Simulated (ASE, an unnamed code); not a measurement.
## TiO2(101) slab with HCOO (112 atoms): cheaper and dearer calculations compared

One fixed geometry of TiO2(101) slab with HCOO (112 atoms) is solved on a ladder of settings. A setting counts as converged where the r.m.s. difference of forces stays under 1 % of the r.m.s. force.

Program: the unnamed code. Level of theory: Kohn-Sham DFT, PBE+D3(BJ), PAW (set soft_2), plane waves. Results are calculated unless marked as measured.

Report form: the programs' logs are mostly left out.

## Step 1: The starting structure

The cell holds 112 atoms: 36 Ti, 74 O, 1 C and 1 H. Its edges and angles: a = 11.355 Å, b = 10.239 Å, c = 25.026 Å, α = 90.0°, β = 90.0°, γ = 90.0°. It derives from TiO2 (anatase). Anatase TiO2 (cell 3.785, 3.785, 9.514, 90, 90, 90), (101) slab of 3 repeat layers, 3 x 1 surface cells, 12 Å of vacuum; atoms within 3.17 Å of the bottom held; 1 HCOO on bridge sites; displaced by a Gaussian of 0.03 Å. Regions: slab, 108 atoms (36 Ti and 72 O); HCOO adsorbates, 4 atoms (1 C, 2 O and 1 H). Vacuum lies along c.

Limits known from the start: Beside vacuum, support functions can miss their usual error bounds without a warning. The main run has no spin polarisation, so moments on Ti can't form in it, and no Hubbard term. The electron count is odd and the run has no spin polarisation, so levels at the top are partly filled by construction. Only the Γ point is sampled in the main run, in a cell whose shortest periodic width is 10 Å.

## Step 2: Plane-wave single point

The first run fixes the reference, at a cutoff of 420 eV.

File input.yaml:

```yaml
crystal:
  lattice:
    - [11.355, 0.0, 0.0]
    - [0.0, 10.23926, 0.0]
    - [0.0, 0.0, 25.026]
  atoms:
    - { symbol: Ti, position: [0.00419, 0.07902, 0.26913] }
    - { symbol: Ti, position: [0.16556, 0.57512, 0.27003] }
    - { symbol: Ti, position: [0.16691, 0.29284, 0.30485] }
    - { symbol: Ti, position: [0.00259, 0.79367, 0.30324] }
    - { symbol: O, position: [0.00028, 0.25707, 0.29885] }
    - { symbol: O, position: [0.16784, 0.7596, 0.29944] }
    - { symbol: O, position: [0.16244, 0.47241, 0.33309] }
    - { symbol: O, position: [0.99915, 0.97106, 0.33537] }
    - { symbol: O, position: [0.99937, 0.62192, 0.27693] }
    - { symbol: O, position: [0.16661, 0.11259, 0.27425] }
    - { symbol: O, position: [0.16952, 0.40118, 0.23961] }
    - { symbol: O, position: [0.99832, 0.90247, 0.24001] }
    - { symbol: Ti, position: [0.00498, 0.93622, 0.41091] }
    - { symbol: Ti, position: [0.16508, 0.44426, 0.40984] }
    - { symbol: Ti, position: [0.16821, 0.16141, 0.44342] }
    - { symbol: Ti, position: [0.00459, 0.65758, 0.44373] }
    - { symbol: O, position: [0.99942, 0.12215, 0.4392] }
    - { symbol: O, position: [0.16189, 0.62183, 0.43721] }
    - { symbol: O, position: [0.16796, 0.34073, 0.47411] }
    - { symbol: O, position: [0.0012, 0.83591, 0.47288] }
    - { symbol: O, position: [0.99882, 0.48215, 0.41566] }
    - { symbol: O, position: [0.16888, 0.97995, 0.41447] }
    - { symbol: O, position: [0.16208, 0.26712, 0.37993] }
    - { symbol: O, position: [0.99767, 0.76681, 0.3805] }
    - { symbol: Ti, position: [0.00089, 0.80968, 0.54977] }
    - { symbol: Ti, position: [0.16431, 0.31211, 0.55057] }
    - { symbol: Ti, position: [0.16984, 0.02299, 0.58294] }
    - { symbol: Ti, position: [0.99781, 0.52264, 0.58749] }
    - { symbol: O, position: [0.99853, 0.98286, 0.57826] }
    - { symbol: O, position: [0.16663, 0.486, 0.58008] }
    - { symbol: O, position: [0.16836, 0.20712, 0.61326] }
    - { symbol: O, position: [0.00047, 0.70865, 0.61572] }
    - { symbol: O, position: [0.00115, 0.34783, 0.55472] }
    - { symbol: O, position: [0.16824, 0.84542, 0.5557] }
    - { symbol: O, position: [0.17123, 0.12149, 0.51822] }
    - { symbol: O, position: [0.00034, 0.63103, 0.51847] }
    - { symbol: Ti, position: [0.3331, 0.0782, 0.26942] }
    - { symbol: Ti, position: [0.49632, 0.57927, 0.26947] }
    - { symbol: Ti, position: [0.5014, 0.29594, 0.30348] }
    - { symbol: Ti, position: [0.32955, 0.79565, 0.30277] }
    - { symbol: O, position: [0.33514, 0.25723, 0.29851] }
    - { symbol: O, position: [0.49527, 0.75795, 0.29889] }
    - { symbol: O, position: [0.49516, 0.47853, 0.33469] }
    - { symbol: O, position: [0.33241, 0.97766, 0.33289] }
    - { symbol: O, position: [0.33261, 0.61859, 0.27758] }
    - { symbol: O, position: [0.50167, 0.11924, 0.27515] }
    - { symbol: O, position: [0.5011, 0.39997, 0.2397] }
    - { symbol: O, position: [0.32873, 0.90109, 0.2395] }
    - { symbol: Ti, position: [0.3335, 0.95019, 0.40786] }
    - { symbol: Ti, position: [0.49826, 0.44043, 0.41028] }
    - { symbol: Ti, position: [0.50467, 0.16128, 0.44301] }
    - { symbol: Ti, position: [0.33569, 0.66175, 0.4456] }
    - { symbol: O, position: [0.33598, 0.12135, 0.43765] }
    - { symbol: O, position: [0.4989, 0.62634, 0.43928] }
    - { symbol: O, position: [0.50257, 0.33792, 0.47562] }
    - { symbol: O, position: [0.3332, 0.84068, 0.47394] }
    - { symbol: O, position: [0.33248, 0.48236, 0.41608] }
    - { symbol: O, position: [0.50062, 0.97698, 0.41557] }
    - { symbol: O, position: [0.49479, 0.27287, 0.37968] }
    - { symbol: O, position: [0.33532, 0.76409, 0.37855] }
    - { symbol: Ti, position: [0.33238, 0.80843, 0.54836] }
    - { symbol: Ti, position: [0.49734, 0.3048, 0.54968] }
    - { symbol: Ti, position: [0.50001, 0.03063, 0.58477] }
    - { symbol: Ti, position: [0.33374, 0.52346, 0.58584] }
    - { symbol: O, position: [0.33518, 0.9907, 0.58068] }
    - { symbol: O, position: [0.50009, 0.48302, 0.57995] }
    - { symbol: O, position: [0.5061, 0.20031, 0.61304] }
    - { symbol: O, position: [0.33401, 0.70485, 0.61536] }
    - { symbol: O, position: [0.33684, 0.34164, 0.55526] }
    - { symbol: O, position: [0.49838, 0.8423, 0.55672] }
    - { symbol: O, position: [0.50233, 0.12729, 0.51911] }
    - { symbol: O, position: [0.3336, 0.63401, 0.52087] }
    - { symbol: Ti, position: [0.66498, 0.08682, 0.26961] }
    - { symbol: Ti, position: [0.83042, 0.58462, 0.26863] }
    - { symbol: Ti, position: [0.8341, 0.29768, 0.30418] }
    - { symbol: Ti, position: [0.66626, 0.79656, 0.30369] }
    - { symbol: O, position: [0.66554, 0.25725, 0.29835] }
    - { symbol: O, position: [0.83205, 0.76009, 0.29769] }
    [... 28 atom lines left out ...]
    - { symbol: O, position: [0.83871, 0.12606, 0.52124] }
    - { symbol: O, position: [0.67, 0.6264, 0.52225] }
    - { symbol: C, position: [0.08284, 0.27566, 0.71522] }
    - { symbol: O, position: [0.16632, 0.20953, 0.69372] }
    - { symbol: O, position: [0.00111, 0.3347, 0.69431] }
    - { symbol: H, position: [0.0842, 0.27134, 0.76157] }
kpoints:
  mp_grid: { grid: [1, 1, 1] }
hamiltonian:
  xc: pbe
  dispersion: d3bj
scf:
  occupations: { method: gaussian, width: 0.05 }
output:
  forces: true
  populations: true
  dos:
    method: { smearing: { sigma: 0.15 } }
    de: 0.1
    projected:
      site_lists:
        C: [C]
        H: [H]
        O: [O]
        Ti: [Ti]
        HCOO_adsorbates: [108, 109, 110, 111]
  eigenvalues: true
  write_density: true
  write_potential: true
  volumetric_format: npy
```

Started as:

```
$ dft run input.yaml --threads 4 --pin off --max-ram 15872MiB --backend cpu --events-out ev --progress --plain --runs-dir out
```

Wall time 1.7 min (4 threads of Intel Xeon Platinum 8559C (Emerald Rapids), shared host); peak memory 4.3 GiB; 6.2 min of CPU time.

The program notes that the exchange-correlation potential is rough where the density is thin.

The run gave:

| Quantity | Value |
| --- | --- |
| free energy | -132394.2659 eV |
| free energy per atom | -1182.0917 eV/atom |
| SCF cycles | 56 |
| r.m.s. force component | 1.181 eV/Å |
| longest force | 5.622 eV/Å |
| Fermi energy | 0.2273 eV |
| levels partly filled by over 2 per cent | 1 |
| potential in mid-vacuum, over the Fermi level | 5.899 eV |
| potential 4.5 Å over the upper face | 5.918 eV |
| potential 4.5 Å under the lower face | 5.882 eV |
| spilling of the projection | 0.003648 |

The r.m.s. force component of 1.2 eV/Å sets the scale for the differences below.

## Step 3: Support functions medium

The cell is solved in localised support functions. Besides, the program derives a nominal cutoff of 464 eV for this run, against the reference's 420.

This step: Kohn-Sham DFT, PBE+D3(BJ), PAW (set soft_2), localised support functions (medium) (unnamed code).

input.yaml, the sections that differ from step 2:

```yaml
scf:
  occupations: { method: gaussian, width: 0.05 }
  eigensolver: { kind: { support_functions: { accuracy: medium } } }
  mixing: { beta: 0.2 }
  max_iter: 150
output:
  forces: true
  populations: true
  dos:
    method: { smearing: { sigma: 0.08 } }
    de: 0.1
    projected:
      site_lists:
        C: [C]
        H: [H]
        O: [O]
        Ti: [Ti]
        HCOO_adsorbates: [108, 109, 110, 111]
# crystal, kpoints, hamiltonian: as in step 2
```

The job ended after 4.6 min (4 threads; peak memory 7.3 GiB; 18 min of CPU time).

The program notes that the band table was not solved further than the SCF left it and it switched symmetry off. Further notices: vacuum switching off with vacuum.

Keys that differ from the reference: support_functions.accuracy = "medium", scf.max_iter = 150 and scf.mixing.beta = 0.2.

Forces differ from the reference by 1.3 meV/Å r.m.s., 0.11 % of their size, well within a tolerance of 1 %; the energy by -5.5 meV/atom. It took 4.6 min and 24 cycles; the reference's time can't be set against it, since the two runs asked for unlike analyses.

## Step 4: Cutoff 600 eV

The basis is enlarged, to see how much basis error the reference still holds. It goes from 420 to 600 eV.

This step: Kohn-Sham DFT, PBE+D3(BJ), PAW (set soft_2), plane waves (unnamed code).

input.yaml, the sections that differ from step 3:

```yaml
scf:
  occupations: { method: gaussian, width: 0.05 }
output:
  forces: true
  populations: true
  dos:
    method: { smearing: { sigma: 0.08 } }
    de: 0.1
    projected:
      site_lists:
        C: [C]
        H: [H]
        O: [O]
        Ti: [Ti]
        HCOO_adsorbates: [108, 109, 110, 111]
  eigenvalues: true
basis:
  ecutwfc: "600 eV"
# crystal, kpoints, hamiltonian: as in step 3
```

It took 2.7 min on 4 threads; peak memory 6.7 GiB.

Forces differ from the reference by 0.98 meV/Å r.m.s., 0.083 % of their size, well within a tolerance of 1 %; the energy by -4.4 meV/atom. It took 2.7 min and 58 cycles; the reference's time can't be set against it, since the two runs asked for unlike analyses.

## Step 5: K-mesh 2×2×1

Large cells are often run on few k-points; this run checks whether the reference had enough.

Edit input.yaml of step 4 so:

```diff
@@ -8,3 +8,3 @@
 kpoints:
-  mp_grid: { grid: [1, 1, 1] }
+  mp_grid: { grid: [2, 2, 1] }
 hamiltonian:
@@ -28,3 +28 @@
   eigenvalues: true
-basis:
-  ecutwfc: "600 eV"
```

Run time: 7.2 min. Hardware: 4 threads; peak memory 9.7 GiB.

The program notes that it cut back its work space to fit the memory limit.

Forces differ from the reference by 25 meV/Å r.m.s., 2.1 % of their size, over a tolerance of 1 %; the energy by +2.1 meV/atom. It took 7.2 min and 58 cycles; the reference's time can't be set against it, since the two runs asked for unlike analyses. This is the tighter run, so the reference isn't converged in this setting (nor is this run shown to be).

## Step 6: Dispersion off

The dispersion term is taken out, to show its share in the forces. Such a term doesn't depend on the density, so the levels stay.

This step: Kohn-Sham DFT, PBE, PAW (set soft_2), plane waves (unnamed code).

Edit input.yaml of step 5 so:

```diff
@@ -8,6 +8,5 @@
 kpoints:
-  mp_grid: { grid: [2, 2, 1] }
+  mp_grid: { grid: [1, 1, 1] }
 hamiltonian:
   xc: pbe
-  dispersion: d3bj
 scf:
```

Elapsed: 94 s, on 4 threads; peak memory 4.3 GiB.

Forces differ from the reference by 33 meV/Å r.m.s., 2.8 % of their size.

## Step 7: Functional PBEsol+D3(BJ)

PBEsol restores the gradient expansion of exchange for slowly varying densities and usually gives shorter bonds in solids than PBE. Besides, the parameters of the dispersion term change with the functional.

This step: Kohn-Sham DFT, PBEsol+D3(BJ), PAW (set soft_2), plane waves (unnamed code).

Edit input.yaml of step 6 so:

```diff
@@ -10,3 +10,4 @@
 hamiltonian:
-  xc: pbe
+  xc: pbesol
+  dispersion: d3bj
 scf:
@@ -17,3 +18,3 @@
   dos:
-    method: { smearing: { sigma: 0.08 } }
+    method: { smearing: { sigma: 0.1 } }
     de: 0.1
```

Elapsed: 1.7 min, on 4 threads; peak memory 4.3 GiB.

Forces differ from the reference by 101 meV/Å r.m.s., 8.6 % of their size.

## Step 8: Cutoff 250 eV

The basis is cut, and this run measures the price in accuracy. It goes from 420 to 250 eV.

This step: Kohn-Sham DFT, PBE+D3(BJ), PAW (set soft_2), plane waves (unnamed code).

Edit input.yaml of step 7 so:

```diff
@@ -10,3 +10,3 @@
 hamiltonian:
-  xc: pbesol
+  xc: pbe
   dispersion: d3bj
@@ -18,3 +18,3 @@
   dos:
-    method: { smearing: { sigma: 0.1 } }
+    method: { smearing: { sigma: 0.08 } }
     de: 0.1
@@ -28 +28,3 @@
   eigenvalues: true
+basis:
+  ecutwfc: "250 eV"
```

Elapsed: 56 s, on 4 threads; peak memory 2.2 GiB; 3.5 min of CPU time.

The program notes that the cutoff lies under the one recommended for these potentials.

Forces differ from the reference by 163 meV/Å r.m.s., 14 % of their size, far over a tolerance of 1 %; the energy by +1499 meV/atom. The setting is coarser than the default on purpose.

## Step 9: Functional r2SCAN+D3(BJ) (500 eV)

The meta-GGA r2SCAN uses the kinetic energy density as well as the density and its gradient. Besides, the parameters of the dispersion term change with the functional and the cutoff goes from 420 to 500 eV.

This step: Kohn-Sham DFT, r2SCAN+D3(BJ), PAW (set soft_2), plane waves (unnamed code).

Edit input.yaml of step 8 so:

```diff
@@ -10,3 +10,3 @@
 hamiltonian:
-  xc: pbe
+  xc: r2scan
   dispersion: d3bj
@@ -18,3 +18,3 @@
   dos:
-    method: { smearing: { sigma: 0.08 } }
+    method: { smearing: { sigma: 0.1 } }
     de: 0.1
@@ -28,3 +28 @@
   eigenvalues: true
-basis:
-  ecutwfc: "250 eV"
```

Elapsed: 4.7 min, on 4 threads; peak memory 8.6 GiB; 18 min of CPU time.

Notices of the run: dispersion damping borrowed.

Forces differ from the reference by 113 meV/Å r.m.s., 9.6 % of their size. It took 4.7 min and 63 cycles; the reference's time can't be set against it, since the two runs asked for unlike analyses.

## Step 10: Spin polarised

Spin is switched on, but no starting moments are typed.

This step: Kohn-Sham DFT, PBE+D3(BJ), PAW (set soft_2), plane waves (unnamed code).

input.yaml, the sections that differ from step 9:

```yaml
hamiltonian:
  xc: pbe
  dispersion: d3bj
scf:
  occupations: { method: gaussian, width: 0.05 }
  lower_state_search: "off"
output:
  forces: true
  populations: intrinsic
  dos:
    method: { smearing: { sigma: 0.1 } }
    de: 0.1
    projected:
      site_lists:
        C: [C]
        H: [H]
        O: [O]
        Ti: [Ti]
        HCOO_adsorbates: [108, 109, 110, 111]
  eigenvalues: true
magnetization:
  spin_polarized: true
# crystal, kpoints: as in step 9
```

It took 2.1 min on 4 threads; peak memory 7.7 GiB; 8.1 min of CPU time.

The program notes that spin was on with no starting moments.

Keys that differ from the reference: magnetization.spin_polarized = true and scf.lower_state_search = "off".

Forces differ from the reference by 49 meV/Å r.m.s., 4.1 % of their size; the energy by -2.1 meV/atom. With spin the free energy lies 2.1 meV/atom lower, so the unpolarised reference isn't the lowest state found.

Numbers from this run:

```yaml
free_energy: -132394.5063 eV
free_energy_per_atom: -1182.0938 eV/atom
scf_cycles: 25
r_m_s_force_component: 1.181 eV/Å
longest_force: 5.622 eV/Å
fermi_energy: 0.2717 eV
spacing_of_highest_filled_and_lowest_empty_level: 0.9347 eV
total_moment: 1 μB
absolute_moment: 1.113 μB
```

Length of the force by element and coordination:

```csv
element,coordination,atoms,mean length of the force (eV/Å),spread,least,most
C,all,1,0.604,0,0.604,0.604
H,all,1,0.973,0,0.973,0.973
O,all,74,1.33,0.676,0.199,3.03
O,1,2,1.14,0.360,0.782,1.50
O,2,12,2.22,0.446,1.55,3.03
O,3,60,1.16,0.575,0.199,2.46
Ti,all,36,2.58,1.31,0.465,5.62
Ti,5,12,4.07,0.853,2.73,5.62
Ti,6,24,1.84,0.746,0.465,2.87
```

Intrinsic-atomic-orbital charges by element and coordination:

```
element  coordination  atoms  mean charge (e)  spread   least    most
      C           all      1            0.386       0   0.386   0.386
      H           all      1            0.163       0   0.163   0.163
      O           all     74           -0.662  0.0534  -0.707  -0.307
      O             1      2           -0.396  0.0886  -0.484  -0.307
      O             2     12           -0.668   0.033  -0.703  -0.573
      O             3     60           -0.670  0.0246  -0.707  -0.608
     Ti           all     36             1.35  0.0305    1.30    1.40
     Ti             5     12             1.39  0.0082    1.37    1.40
     Ti             6     24             1.33  0.0134    1.30    1.35
```

By region:

```
         region  atoms  mean length of the force (eV/Å)  net charge (e)
           slab    108                             1.75            0.24
HCOO adsorbates      4                            0.965           -0.24
```

Magnetic moments by element and coordination:

```
element  coordination  atoms  mean moment (μB)  spread    least     most
      C           all      1           -0.0068       0  -0.0068  -0.0068
      H           all      1            0.0499       0   0.0499   0.0499
      O           all     74             0.008  0.0441  -0.0011    0.321
      O             1      2             0.175   0.146   0.0294    0.321
      O             2     12            0.0177  0.0579        0    0.210
      O             3     60            5.0e-4  0.0023  -0.0011   0.0167
     Ti           all     36            0.0013  0.0063  -4.0e-4   0.0379
     Ti             5     12            7.0e-4  0.0021        0   0.0077
     Ti             6     24            0.0016  0.0076  -4.0e-4   0.0379
```

Density of states as counts of states in windows of 1 eV (from the Fermi level), total and the larger projections:

```
from (eV)  to (eV)  total up  total down   O p  Ti d
      -14       -9       0.0         0.0   0.0   0.0
       -9       -8       1.0         1.0   0.5   0.0
       -8       -7       0.0         0.0   0.0   0.0
       -7       -6       3.8         3.4   4.8   1.3
       -6       -5      35.0        34.7  48.7  16.4
       -5       -4      52.7        53.1  77.2  24.0
       -4       -3      43.1        42.9  67.5  15.5
       -3       -2      37.4        37.5  64.7   7.6
       -2       -1      45.2        45.1  81.5   6.9
       -1        0       4.8         4.4   8.1   0.8
        0        1       0.8         1.8   0.7   1.8
        1        2      23.5        23.3   4.6  41.1
        2        3      60.7        60.7  17.5  98.9
        3        4      35.9        36.1  17.1  50.0
```

Between -26 and -14 eV lie 148 more states.

The stored curve holds about 593 of the 881 electrons; the rest, give or take the few that broadening carries across the Fermi level, lie in deeper levels below its range.

The levels nearest the highest filled one (over half full), pooled over k-points and spins:

```csv
level less the highest filled one (eV),occupation
-0.337,1
-0.337,1
-0.309,1
-0.309,1
-0.111,1
0,1
0.935,0
1.45,0
1.45,0
1.63,0
1.63,0
1.70,0
```

## Step 11: What each setting buys

Each row is set against the plane-wave reference (Kohn-Sham DFT, PBE+D3(BJ), PAW (set soft_2), plane waves; r.m.s. force component 1.18 eV/Å). Energies are set beside the reference only for runs with its functional, potentials and electron count. Times are for 4 threads of Intel Xeon Platinum 8559C (Emerald Rapids), shared host. The reference's time includes grids, which some other runs skip.

```csv
run,"Δ force, r.m.s. (meV/Å)",share of r.m.s. force (%),Δ energy (meV/atom),cycles,time,host memory (GiB)
reference,-,-,-,56,1.7 min,4.3
support functions medium,1.32,0.112,-5.52,24,4.6 min,7.3
cutoff 600 eV,0.982,0.0832,-4.43,58,2.7 min,6.7
k-mesh 2×2×1,25.2,2.13,2.11,58,7.2 min,9.7
dispersion off,33.4,2.83,-,56,94 s,4.3
functional PBEsol+D3(BJ),101,8.58,-,64,1.7 min,4.3
cutoff 250 eV,163,13.8,1499,65,56 s,2.2
functional r2SCAN+D3(BJ) (500 eV),113,9.58,-,63,4.7 min,8.6
spin polarised,48.6,4.11,-2.15,25,2.1 min,7.7
```

(Continued in part 2 of 2.)

[Logs are printed without paths, hosts, clocks, repeated set-up lines and the standing remarks that a program may print on its own settings, such as how far it seeks lower states.]

[Hosts, paths, dates, database ids (printed as entryN), source tags and the programs' standing remarks are cut or masked in the printed files.]
